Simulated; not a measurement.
# Ionisation potential and electron affinity of RuIBr (1T monolayer (Janus)), part 2 of 2

Aim: where the band edges of RuIBr (1T monolayer (Janus)) lie below the vacuum, level by level.

Density functionals and G0W0, plane waves, PAW, Coulomb interaction cut off across the vacuum. Known limits of the many-body steps: not at the basis limit; coarse mesh for a sheet; no spin polarisation; d states lean on the start; no spin-orbit coupling.

So far. Step 5 (PBE0, 3×3×1 mesh): The gap stands +2.24 eV against PBE. Step 6 (G0W0@PBE, 102 bands, 6×6×1 mesh): The gap on the mesh goes from 1.25 eV to 2.26 eV, a correction of +1.01 eV, though a band edge has moved to another state. The program marks an edge row as in doubt. The start differs from the 1.15 eV found before because this mesh misses an edge.

## (7) G0W0@PBE, 254 bands, 6×6×1 mesh

Level of this step: G0W0 on PBE, plane waves, PAW.

Another rung: the empty bands reach about as high as the screening cutoff, so the two stay in balance.

File input.yaml:

```yaml
crystal:
  lattice:
    - [3.9048318682, 0.0, 0.0]
    - [-1.9524159341, 3.3816835953, 0.0]
    - [0.0, 0.0, 28.7]
  atoms:
    - { symbol: Ru, position: [0.0, 0.0, 0.4991747344] }
    - { symbol: Br, position: [0.3333333333, 0.6666666667, 0.547480583] }
    - { symbol: I, position: [0.6666666667, 0.3333333333, 0.452519417] }
  periodic: [true, true, false]
kpoints:
  mp_grid: { grid: [6, 6, 1] }
hamiltonian:
  xc: pbe
scf:
  occupations: { method: fixed }
gw:
  n_empty_bands: 234
  ecut_chi: 42.0
  qp_bands: [v2, c2]
  qp_kpoints: band_edges
  screening: { model: contour_deformation }
```

Started as:

```console
$ dft run input.yaml --threads 8 --pin off --max-ram 13824MiB --backend cpu --events-out ev --progress --plain --runs-dir out
```

Numbers of over 12 decimals in the logs are rounded to 6 here.

Log:

```text
[...]
Crystal: 3 atoms, lattice volume = 378.981 Å³
Basis set: ecut = 420 eV, 7487 PW (Γ)
Bands: 24, of which v1, the nominal top of the filled ones, is band 20 counted from 1 (19 counted from 0)
Symmetry: 6 space group operations
[...]
k-points: 7 of 36 (time reversal used)
[...]
5    22     -3.0451   -16.9302    -4.2586   -22.2400  0.6614    -1.8377    -1.9937  root ?
     6    19     -5.0036   -26.2525     3.8409   -22.5979  0.6559    -4.8194    -4.8172  root
     6    20     -4.9597   -26.3792     4.0650   -22.4719  0.6558    -4.8036    -4.8020  root
     6    21     -3.5269   -16.2128    -3.7974   -21.0555  0.6830    -2.3552    -2.4816  root ?
     6    22     -3.2158   -16.4677    -4.2428   -21.7623  0.6724    -2.0038    -2.1640  root ?
[key lines of the parts left out:]
SCF converged after 8 iterations
Free energy (F): -16174.849856 eV
Fermi energy:    -4.781830 eV
```

Elapsed: 48 s, on 8 threads of Arm Neoverse V1, shared host; peak memory 3.8 GiB; 6 min of CPU time.

This step gave:

* bands summed: 254
* plane waves in the screening matrix: 223
* G0W0 gap on the mesh: 2.177 eV
* k of the valence top: 0, 0.1667, 0
* k of the conduction bottom: 0.3333, 0.3333, 0
* starting gap on the mesh: 1.255 eV
* least direct G0W0 gap on the computed points: 2.191 eV

Against the run with 6×6×1 mesh, 82 empty bands, screening to 21 eV, the gap moves by −0.09 eV.

## (8) G0W0@PBE, 523 bands, 6×6×1 mesh

Edit input.yaml of step 7 so:

```diff
@@ -16,5 +16,6 @@
   occupations: { method: fixed }
+  convergence: { dr2_threshold: 1.0e-10 }
 gw:
-  n_empty_bands: 234
-  ecut_chi: 42.0
+  n_empty_bands: 503
+  ecut_chi: 70.0
   qp_bands: [v2, c2]
```

Log:

```text
[...]
Crystal: 3 atoms, lattice volume = 378.981 Å³
Basis set: ecut = 420 eV, 7487 PW (Γ)
Bands: 24, of which v1, the nominal top of the filled ones, is band 20 counted from 1 (19 counted from 0)
Symmetry: 6 space group operations
[...]
k-points: 7 of 36 (time reversal used)
[...]
3    21     -2.9471   -17.1934    -4.4700   -22.4551  0.6479    -2.0543    -2.1554  root ?
[...]
6    19     -5.0036   -26.2525     3.6230   -22.5979  0.6478    -5.0352    -5.0351  root
     6    20     -4.9597   -26.3792     3.8526   -22.4719  0.6479    -5.0146    -5.0144  root
     6    21     -3.5269   -16.2128    -4.0107   -21.0556  0.6773    -2.6334    -2.6949  root
     6    22     -3.2158   -16.4677    -4.4570   -21.7623  0.6665    -2.3022    -2.3782  root
[key lines of the parts left out:]
SCF converged after 10 iterations
Free energy (F): -16174.849856 eV
Fermi energy:    -4.781835 eV
```

The job ended after 3.6 min (8 threads; peak memory 9.1 GiB).

Numbers from this step:

- bands summed: 523
- plane waves in the screening matrix: 513
- G0W0 gap on the mesh: 2.174 eV
- k of the valence top: 0, 0.1667, 0
- k of the conduction bottom: 0.3333, 0.3333, 0
- starting gap on the mesh: 1.255 eV
- least direct G0W0 gap on the computed points: 2.188 eV

Against the run with 6×6×1 mesh, 234 empty bands, screening to 42 eV, the gap moves by −0.003 eV.

## (9) G0W0@PBE, 945 bands, 6×6×1 mesh

Edit input.yaml of step 8 so:

```diff
@@ -16,6 +16,5 @@
   occupations: { method: fixed }
-  convergence: { dr2_threshold: 1.0e-10 }
 gw:
-  n_empty_bands: 503
-  ecut_chi: 70.0
+  n_empty_bands: 925
+  ecut_chi: 105.0
   qp_bands: [v2, c2]
```

Log:

```text
[...]
Crystal: 3 atoms, lattice volume = 378.981 Å³
Basis set: ecut = 420 eV, 7487 PW (Γ)
Bands: 24, of which v1, the nominal top of the filled ones, is band 20 counted from 1 (19 counted from 0)
Symmetry: 6 space group operations
[...]
k-points: 7 of 36 (time reversal used)
[...]
2    19     -5.1769   -26.5978     3.7426   -22.7060  0.6312    -5.3278    -5.3260  root
[...]
6    19     -5.0036   -26.2525     3.4769   -22.5979  0.6428    -5.1835    -5.1813  root
     6    20     -4.9597   -26.3792     3.7084   -22.4719  0.6431    -5.1614    -5.1585  root
     6    21     -3.5269   -16.2128    -4.1436   -21.0555  0.6729    -2.7891    -2.8278  root
     6    22     -3.2158   -16.4677    -4.5978   -21.7623  0.6621    -2.4730    -2.5190  root
[key lines of the parts left out:]
SCF converged after 8 iterations
Free energy (F): -16174.849856 eV
Fermi energy:    -4.781830 eV
```

Wall time 15 min (8 threads); peak memory 9.4 GiB; 1.9 h of CPU time.

This step gave:

- bands summed: 945
- plane waves in the screening matrix: 941
- G0W0 gap on the mesh: 2.190 eV
- k of the valence top: 0, 0.1667, 0
- k of the conduction bottom: 0.3333, 0.3333, 0
- starting gap on the mesh: 1.255 eV
- least direct G0W0 gap on the computed points: 2.200 eV

Against the run with 6×6×1 mesh, 503 empty bands, screening to 70 eV, the gap moves by +0.016 eV.

## (10) Edges on one scale

Energies in eV below the vacuum level of the top face. Times are wall times on 8 threads of Arm Neoverse V1, shared host, good to a factor of about two.

| level | mesh | ionisation potential | electron affinity | difference | time |
| --- | --- | --- | --- | --- | --- |
| PBE | 6×6×1 | 5.18 | 4.03 | 1.15 | 3.8 s |
| r2SCAN | 6×6×1 | 5.56 | 4.01 | 1.55 | 4.8 s |
| HSE06 | 3×3×1 | 6.24 | 3.57 | 2.68 | 33 s |
| PBE0 | 3×3×1 | 6.63 | 3.24 | 3.39 | 34 s |
| G0W0@PBE, 102 bands | 6×6×1 | 4.97 | 2.70 | 2.26 | 14 s |
| G0W0@PBE, 254 bands | 6×6×1 | 5.07 | 2.90 | 2.18 | 48 s |
| G0W0@PBE, 523 bands | 6×6×1 | 5.28 | 3.11 | 2.17 | 3.6 min |
| G0W0@PBE, 945 bands | 6×6×1 | 5.43 | 3.24 | 2.19 | 15 min |

## (11) Outcome

| Item | Value |
| --- | --- |
| PBE | IP 5.18 eV, EA 4.03 eV |
| r2SCAN | IP 5.56 eV, EA 4.01 eV |
| HSE06 | IP 6.24 eV, EA 3.57 eV |
| PBE0 | IP 6.63 eV, EA 3.24 eV |
| G0W0@PBE, 945 bands (short of the band limit) | IP 5.43 eV, EA 3.24 eV |
| estimated G0W0 limit | IP 5.62 eV, EA 3.41 eV |
| known limits | not at the basis limit; coarse mesh for a sheet; no spin polarisation; d states lean on the start; no spin-orbit coupling |

From 102 to 945 bands the ionisation potential grows by +0.47 eV while the gap changes by −0.07 eV. A line in one over the bands estimates limits of 5.62 eV and 3.41 eV; the pair below gives 5.48 eV for the first, so the estimate is still climbing and is likely low. The sheet has a dipole: the vacuum levels of its two faces differ (by 0.83 eV in one of the runs), so the bottom face's values shift. The 6×6×1 mesh misses a band edge: over a band path and the mesh of a run apart the PBE gap is 1.15 eV, so the G0W0 gap over the zone may lie about 0.11 eV below its value on the mesh. Absolute G0W0 levels, the valence edge above all, usually converge more slowly with bands than the gap, and all values hold for this one mesh. The mesh in the plane is coarse for a sheet; gap and any exciton binding can still move on denser ones. The runs have no spin polarisation. For a closed low-spin shell that is the natural state; where a d or f shell is open it is a constraint, and the gap is then not the crystal's own. With d states at the gap, one-shot GW leans hard on its start. The many-body steps are scalar-relativistic: spin-orbit coupling is not in them. The program marks a band-edge row as in doubt, so the gap is less sure than its digits.

[Paths, hosts, dates, memory and timing lines, banners, echoed tables and standing remarks are left out of the program output.]

[Logs are printed without paths, hosts, clocks, repeated set-up lines and the standing remarks that a program may print on its own settings, such as how far it seeks lower states.]

[Runs of the session that timed out or met a known fault of the program may be left out.]

[Cells called generated may have been cut or substituted from an entry of the Crystallography Open Database or the Materials Project.]

[Hosts, paths, dates, database ids (printed as entryN), source tags and the programs' standing remarks are cut or masked in the printed files.]
